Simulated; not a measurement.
# Zn chain started as a strip of triangles: one chain at several levels of theory, part 3 of 4

How many channels does the Zn chain started as a strip of triangles carry, and how sure is the answer?

DFT PBE, plane waves, PAW; relaxation of a chain's period (the session's first sound run).

So far, conductance of the lead as this run defines it (G₀): step 3 (the wire at its relaxed period, level PBE, cutoff 420 eV) 3.50; step 5 (PBEsol, another cell) 3.17.

## 6. Relaxing the period, cutoff 500 eV

This step: DFT r2SCAN, plane waves, PAW; relaxation of a chain's period.

The relaxation is repeated under another functional. r2SCAN also reads the kinetic-energy density; it often gives larger moments and wider gaps than PBE, at a higher cost. Against the first PBE run of this kind, the cutoff is 500 eV against 420.

input.yaml reads:

```yaml
crystal:
  lattice:
    - [9.0, 0.0, 0.0]
    - [0.0, 7.5, 0.0]
    - [0.0, 0.0, 2.38754]
  atoms:
    - { symbol: Zn, position: [0.386675556, 0.5, 0.0], spin: 0.5 }
    - { symbol: Zn, position: [0.613324444, 0.5, 0.5], spin: 0.5 }
magnetization:
  spin_polarized: true
kpoints:
  mp_grid: { grid: [1, 1, 34] }
scf:
  occupations: { method: fermi_dirac, width: 0.05 }
hamiltonian:
  xc: r2scan
relax:
  cell: { fix: [a, b, alpha, beta, gamma] }
  max_steps: 60
```

Run with:

```sh
> dft run input.yaml --threads 4 --pin off --max-ram 8192MiB --backend cpu --events-out ev --progress --plain --runs-dir out
```

Numbers of over 12 decimals in the logs are rounded to 6 here.

What it wrote:

```text
[...]
Crystal: 2 atoms, lattice volume = 161.159 Å³
Basis set: ecut = 500 eV, 4107 PW (Γ), exchange–correlation on 288×240×72 points (64 copies of the dense FFT grid, shifted against one another)
Bands: 17, of which v1, the nominal top of the filled ones, is band 12 counted from 1 (11 counted from 0)
Symmetry: 8 space group operations
[...]
-0.000000      -0.000000       0.004810
  P = ⅓ Tr σ = 0.1002 GPa (1.002 kbar)
--- Relaxed structure (5 steps of the walk, 5 accepted, 1 SCFs on fresh bases) ---
[...]
cell:  # Å, volume = 165.2619 Å³
    - [9.0, 0.0, 0.0]
    - [0.0, 7.5, 0.0]
    - [0.0, 0.0, 2.448324]
  atoms:
    - { symbol: Zn, position: [0.370737, 0.500000, 0.0] }
    - { symbol: Zn, position: [0.629263, 0.500000, 0.500000] }
[key lines of the parts left out:]
SCF converged after 14 iterations
Magnetization: -0.0000 μB (12.0000 up, 12.0000 down)
Free energy (F): -6649.418220 eV
Fermi energy:    -1.003475 eV
```

The job ended after 62 s (4 threads of Arm Neoverse V1, shared host; peak memory 0.86 GiB).

Relaxation path:

```
step  energy less that of the first step (eV)  largest force component (eV/Å)  pressure (GPa)  volume (Å³)
   1                                   0.0000                          1.2466            1.71       161.16
   2                                  -0.0876                          0.7227            1.04       162.89
   3                                  -0.1436                          0.2653            0.38       165.19
   4                                  -0.1582                          0.0158            0.11       165.33
   5                                  -0.1583                          0.0025            0.10       165.26
  6*                                  -0.1586                          0.0025            0.10       165.26
```

Relaxation steps marked * repeat the geometry before them on a plane-wave basis chosen anew for their cell, so energy and pressure can jump there.

The run keeps the 8 symmetry operations that it works with, so distortions that break them were not tested.

```
cell as run  before  after  change
      c (Å)   2.388  2.448  +2.5 %
```

The atoms that moved most (Å, along periodic axes as changes of fractional coordinates times the final cell, across vacuum about the mean position):

```
atom      dx     dy     dz  length
 Zn1  -0.143  0.000  0.000   0.143
 Zn2   0.143  0.000  0.000   0.143
```

Final coordinates:

```xyz
2
Lattice="9.0000 0.0000 0.0000 0.0000 7.5000 0.0000 0.0000 0.0000 2.4483" Properties=species:S:1:pos:R:3
Zn    3.3366    3.7500    0.0000
Zn    5.6634    3.7500    1.2242
```

The cell's length comes to 2.448 Å, -1.6 % against the first run, with no moment.

The cell grew by 2.5 % in its periodic edges. From the first step to the last the energy fell by 0.159 eV, across changes of basis, and the largest move was 0.14 Å (Zn1 and 1 other atom alike).

## 7. Bands of the perfect wire, level r2SCAN, cutoff 500 eV

This step: DFT r2SCAN, plane waves, PAW; channels and complex bands of a perfect chain.

The channels are counted again under r2SCAN, at the period that it gave. Its window is narrower, to save time.

input.yaml reads:

```yaml
crystal:
  lattice:
    - [9.0, 0.0, 0.0]
    - [0.0, 7.5, 0.0]
    - [0.0, 0.0, 2.4483243305]
  atoms:
    - { symbol: Zn, position: [0.37073744, 0.5, 0.0] }
    - { symbol: Zn, position: [0.62926256, 0.5, 0.5] }
kpoints:
  mp_grid: { grid: [1, 1, 33] }
  band_path: { path: ["Γ", Z], npoints: 60 }
scf:
  occupations: { method: fermi_dirac, width: 0.05 }
hamiltonian:
  xc: r2scan
output:
  transmission:
    e_range: [-0.7, 0.7]
    de: 0.035
    kmesh: [1, 1]
    reduced_basis: true
    leads: [[0, 0]]
  dos: { projected: true, e_range: [-6, 4] }
```

What it wrote:

```text
[...]
Crystal: 2 atoms, lattice volume = 165.262 Å³
Basis set: ecut = 500 eV, 4227 PW (Γ), exchange–correlation on 288×240×72 points (64 copies of the dense FFT grid, shifted against one another)
Bands: 16, of which v1, the nominal top of the filled ones, is band 12 counted from 1 (11 counted from 0)
Symmetry: 8 space group operations
[...]
k-points: 17 of 33
[...]
k-point 16: bands = [... 8 lower, -7.9063, -7.8899, -1.8038, -1.0892, 2.0116, 2.6819, 5.2618, 5.8882]
--- Transmission ---
  basis      : 711 plane waves across, 4 finite elements along
  points     : 1, standing for a mesh of 1 x 1
[...]
crystal 0  : Zn2, at the sites [0, 0], period 2.4483 Å: whole cells are its period
[...]
filled         : 17.2 meV under the level at which it is neutral
    channels       : 3.000000e0 a spin
[...]
[key lines of the parts left out:]
SCF converged after 8 iterations
Free energy (F): -6649.414750 eV
Fermi energy:    -0.992846 eV
```

The job ended after 25 s (4 threads; peak memory 0.94 GiB).

At the computed energy nearest the Fermi level there are 3 channels a spin, and the thermal average gives 3.06 G₀.

Between step 5 and this run (r2SCAN and cutoff 500 eV) the value for the conductance of the lead as this run defines it moves from 3.17 G₀ to 3.06 G₀ (-3 %).

## 8. Relaxation of atoms and period

This step: DFT LDA, plane waves, PAW; relaxation of a chain's period.

The relaxation is repeated under another functional. LDA has no gradient terms and tends to overbind, so it marks the short end of the likely bond lengths.

input.yaml reads:

```yaml
crystal:
  lattice:
    - [9.0, 0.0, 0.0]
    - [0.0, 7.5, 0.0]
    - [0.0, 0.0, 2.38754]
  atoms:
    - { symbol: Zn, position: [0.386675556, 0.5, 0.0], spin: 0.5 }
    - { symbol: Zn, position: [0.613324444, 0.5, 0.5], spin: 0.5 }
magnetization:
  spin_polarized: true
kpoints:
  mp_grid: { grid: [1, 1, 34] }
scf:
  occupations: { method: fermi_dirac, width: 0.05 }
hamiltonian:
  xc: lda
relax:
  cell: { fix: [a, b, alpha, beta, gamma] }
  max_steps: 60
```

What it wrote:

```text
[...]
Crystal: 2 atoms, lattice volume = 161.159 Å³
Basis set: ecut = 420 eV, 3097 PW (Γ)
Bands: 17, of which v1, the nominal top of the filled ones, is band 12 counted from 1 (11 counted from 0)
Symmetry: 8 space group operations
[...]
k-points: 18 of 34
[...]
Starting moments: Σ|m| = 1 μB on 2 of 2 sites
[...]
0.000000       0.128299       0.000000
        0.000000       0.000000      -0.011282
  P = ⅓ Tr σ = 0.0974 GPa (0.974 kbar)
--- Relaxed structure (5 steps of the walk, 5 accepted, 1 SCFs on fresh bases) ---
[...]
cell:  # Å, volume = 161.8025 Å³
    - [9.0, 0.0, 0.0]
    - [0.0, 7.5, 0.0]
    - [0.0, 0.0, 2.397075]
  atoms:
    - { symbol: Zn, position: [0.375208, 0.5, 0.0] }
    - { symbol: Zn, position: [0.624792, 0.5, 0.5] }
[key lines of the parts left out:]
SCF converged after 8 iterations
Magnetization: -0.0000 μB (12.0000 up, 12.0000 down)
Free energy (F): -6490.299824 eV
Fermi energy:    -1.246470 eV
```

It took 11 s on 4 threads; peak memory 0.44 GiB; 42 s of CPU time.

The steps of the relaxation:

```
step  energy less that of the first step (eV)  largest force component (eV/Å)  pressure (GPa)  volume (Å³)
   1                                   0.0000                          0.9463            1.06       161.16
   2                                  -0.0445                          0.5731            0.68       161.56
   3                                  -0.0770                          0.1846            0.27       161.83
   4                                  -0.0823                          0.0222            0.09       161.69
   5                                  -0.0824                          0.0009            0.10       161.80
  6*                                  -0.0825                          0.0008            0.10       161.80
```

Relaxation steps marked * repeat the geometry before them on a plane-wave basis chosen anew for their cell, so energy and pressure can jump there.

The run keeps the 8 symmetry operations that it works with, so distortions that break them were not tested.

```
cell as run  before  after  change
      c (Å)   2.388  2.397  +0.4 %
```

The atoms that moved most (Å, along periodic axes as changes of fractional coordinates times the final cell, across vacuum about the mean position):

```
atom      dx     dy     dz  length
 Zn1  -0.103  0.000  0.000   0.103
 Zn2   0.103  0.000  0.000   0.103
```

The relaxed structure:

```xyz
2
Lattice="9.0000 0.0000 0.0000 0.0000 7.5000 0.0000 0.0000 0.0000 2.3971" Properties=species:S:1:pos:R:3
Zn    3.3769    3.7500    0.0000
Zn    5.6231    3.7500    1.1985
```

The cell's length comes to 2.397 Å, -3.6 % against the first run, with no moment.

The cell grew by 0.4 % in its periodic edges. From the first step to the last the energy fell by 0.082 eV, across changes of basis, and the largest move was 0.10 Å (Zn1 and 1 other atom alike).

## 9. The wire at its relaxed period, level LDA, cutoff 420 eV

This step: DFT LDA, plane waves, PAW; channels and complex bands of a perfect chain.

The channels are counted again under LDA, at the period that it gave.

input.yaml reads:

```yaml
crystal:
  lattice:
    - [9.0, 0.0, 0.0]
    - [0.0, 7.5, 0.0]
    - [0.0, 0.0, 2.3970745673]
  atoms:
    - { symbol: Zn, position: [0.375207826, 0.5, 0.0] }
    - { symbol: Zn, position: [0.624792174, 0.5, 0.5] }
kpoints:
  mp_grid: { grid: [1, 1, 34] }
  band_path: { path: ["Γ", Z], npoints: 60 }
scf:
  occupations: { method: fermi_dirac, width: 0.05 }
hamiltonian:
  xc: lda
output:
  transmission:
    e_range: [-2, 2]
    de: 0.035
    kmesh: [1, 1]
    reduced_basis: true
    leads: [[0, 0]]
  dos: { projected: true, e_range: [-6, 4] }
```

What it wrote:

```text
[...]
Crystal: 2 atoms, lattice volume = 161.803 Å³
Basis set: ecut = 420 eV, 3099 PW (Γ)
Bands: 16, of which v1, the nominal top of the filled ones, is band 12 counted from 1 (11 counted from 0)
Symmetry: 8 space group operations
[...]
k-points: 18 of 34
[...]
k-point 17: bands = [... 8 lower, -7.9691, -7.9691, -1.6339, -1.6339, 2.0707, 2.0707, 5.1401, 5.1401]
--- Transmission ---
  basis      : 595 plane waves across, 3 finite elements along
  points     : 1, standing for a mesh of 1 x 1
[...]
crystal 0  : Zn2, at the sites [0, 0], period 2.3971 Å: whole cells are its period
[...]
filled         : 7.6 meV under the level at which it is neutral
    channels       : 3.000000e0 a spin
[...]
[key lines of the parts left out:]
SCF converged after 8 iterations
Free energy (F): -6490.299824 eV
Fermi energy:    -1.246649 eV
```

It took 22 s on 4 threads; peak memory 0.64 GiB.

At the computed energy nearest the Fermi level there are 3 channels a spin, and the thermal average gives 3.11 G₀.

## 10. The series together

Times are for 4 threads of Arm Neoverse V1, shared host. Results by setting:

```
no.   level  conductance of the lead as this run defines it (G₀)  time  memory (GiB)
  1     PBE                                                3.499  29 s          0.74
  2  PBEsol                                                3.173  29 s          0.74
  3  r2SCAN                                                3.063  25 s          0.94
  4     LDA                                                3.107  22 s          0.64
```

## 11. Relaxing the period, cutoff 1080 eV

This step: DFT PBE, plane waves, PAW (JTH); relaxation of a chain's period.

The same functional on other atomic datasets tests how far the result hangs on the treatment of the cores. Against the first PBE run of this kind, the cutoff is 1080 eV against 420.

input.yaml reads:

```yaml
crystal:
  lattice:
    - [9.0, 0.0, 0.0]
    - [0.0, 7.5, 0.0]
    - [0.0, 0.0, 2.38754]
  atoms:
    - { symbol: Zn, position: [0.386675556, 0.5, 0.0], spin: 0.5 }
    - { symbol: Zn, position: [0.613324444, 0.5, 0.5], spin: 0.5 }
magnetization:
  spin_polarized: true
kpoints:
  mp_grid: { grid: [1, 1, 34] }
scf:
  occupations: { method: fermi_dirac, width: 0.05 }
hamiltonian:
  xc: pbe
  pseudopotentials: { kind: paw, source: jth }
relax:
  cell: { fix: [a, b, alpha, beta, gamma] }
  max_steps: 60
```

What it wrote:

```text
[...]
0.000000       0.057983       0.000000
        0.000000       0.000000      -0.001784
  P = ⅓ Tr σ = 0.0724 GPa (0.724 kbar)
--- Relaxed structure (6 steps of the walk, 6 accepted, 1 SCFs on fresh bases) ---
[...]
cell:  # Å, volume = 167.8101 Å³
    - [9.0, 0.0, 0.0]
    - [0.0, 7.5, 0.0]
    - [0.0, 0.0, 2.486075]
  atoms:
    - { symbol: Zn, position: [0.364435, 0.5, 0.0] }
    - { symbol: Zn, position: [0.635565, 0.5, 0.5] }
[key lines of the parts left out:]
SCF converged after 12 iterations
Magnetization: 0.0000 μB (12.0000 up, 12.0000 down)
Free energy (F): -6633.482503 eV
Fermi energy:    -0.613502 eV
```

It took 83 s on 4 threads; peak memory 1.3 GiB; 5.2 min of CPU time.

The cell's length comes to 2.486 Å, -0.0 % against the first run, with no moment.

## 12. Relaxation of atoms and period

This step: DFT PBE, plane waves, PAW; relaxation of a chain's period.

No moment formed, so a run without spin should agree; this checks it and saves time.

input.yaml, the sections that differ from step 11:

```yaml
crystal:
  lattice:
    - [9.0, 0.0, 0.0]
    - [0.0, 7.5, 0.0]
    - [0.0, 0.0, 2.38754]
  atoms:
    - { symbol: Zn, position: [0.386675556, 0.5, 0.0] }
    - { symbol: Zn, position: [0.613324444, 0.5, 0.5] }
hamiltonian:
  xc: pbe
# kpoints, scf, relax: as in step 11
# magnetization: removed
```

What it wrote:

```text
[...]
Crystal: 2 atoms, lattice volume = 161.159 Å³
Basis set: ecut = 420 eV, 3097 PW (Γ), exchange–correlation on 128×108×32 points (8 copies of the dense FFT grid, shifted against one another)
Bands: 16, of which v1, the nominal top of the filled ones, is band 12 counted from 1 (11 counted from 0)
Symmetry: 8 space group operations
[...]
k-points: 18 of 34
[...]
0.160516       0.000000       0.000000
        0.000000       0.057347       0.000000
        0.000000       0.000000      -0.010114
  P = ⅓ Tr σ = 0.0692 GPa (0.692 kbar)
--- Relaxed structure (6 steps of the walk, 6 accepted, 1 SCFs on fresh bases) ---
[...]
cell:  # Å, volume = 167.8687 Å³
    - [9.0, 0.0, 0.0]
    - [0.0, 7.5, 0.0]
    - [0.0, 0.0, 2.486943]
  atoms:
    - { symbol: Zn, position: [0.364342, 0.5, 0.0] }
    - { symbol: Zn, position: [0.635658, 0.5, 0.5] }
[key lines of the parts left out:]
SCF converged after 10 iterations
Free energy (F): -6636.512427 eV
Fermi energy:    -0.907681 eV
```

Elapsed: 6.3 s, on 4 threads; peak memory 0.44 GiB; 23 s of CPU time.

The cell's length comes to 2.487 Å, -0.0 % against the first run, with spin left out.

## 13. Comparing the runs

Times are for 4 threads of Arm Neoverse V1, shared host. The series side by side:

```
no.           level  cell length along the wire (Å)   time  memory (GiB)
  1             PBE                           2.487   18 s          0.48
  2          PBEsol                           2.439   12 s          0.48
  3          r2SCAN                           2.448   62 s          0.86
  4             LDA                           2.397   11 s          0.44
  5  PBE, JTH files                           2.486   83 s           1.3
  6    PBE, no spin                           2.487  6.3 s          0.44
```

[end of part 3 of 4]

[Logs are printed without paths, hosts, clocks, repeated set-up lines and the standing remarks that a program may print on its own settings, such as how far it seeks lower states.]

[Hosts, paths, dates, database ids (printed as entryN), source tags and the programs' standing remarks are cut or masked in the printed files.]
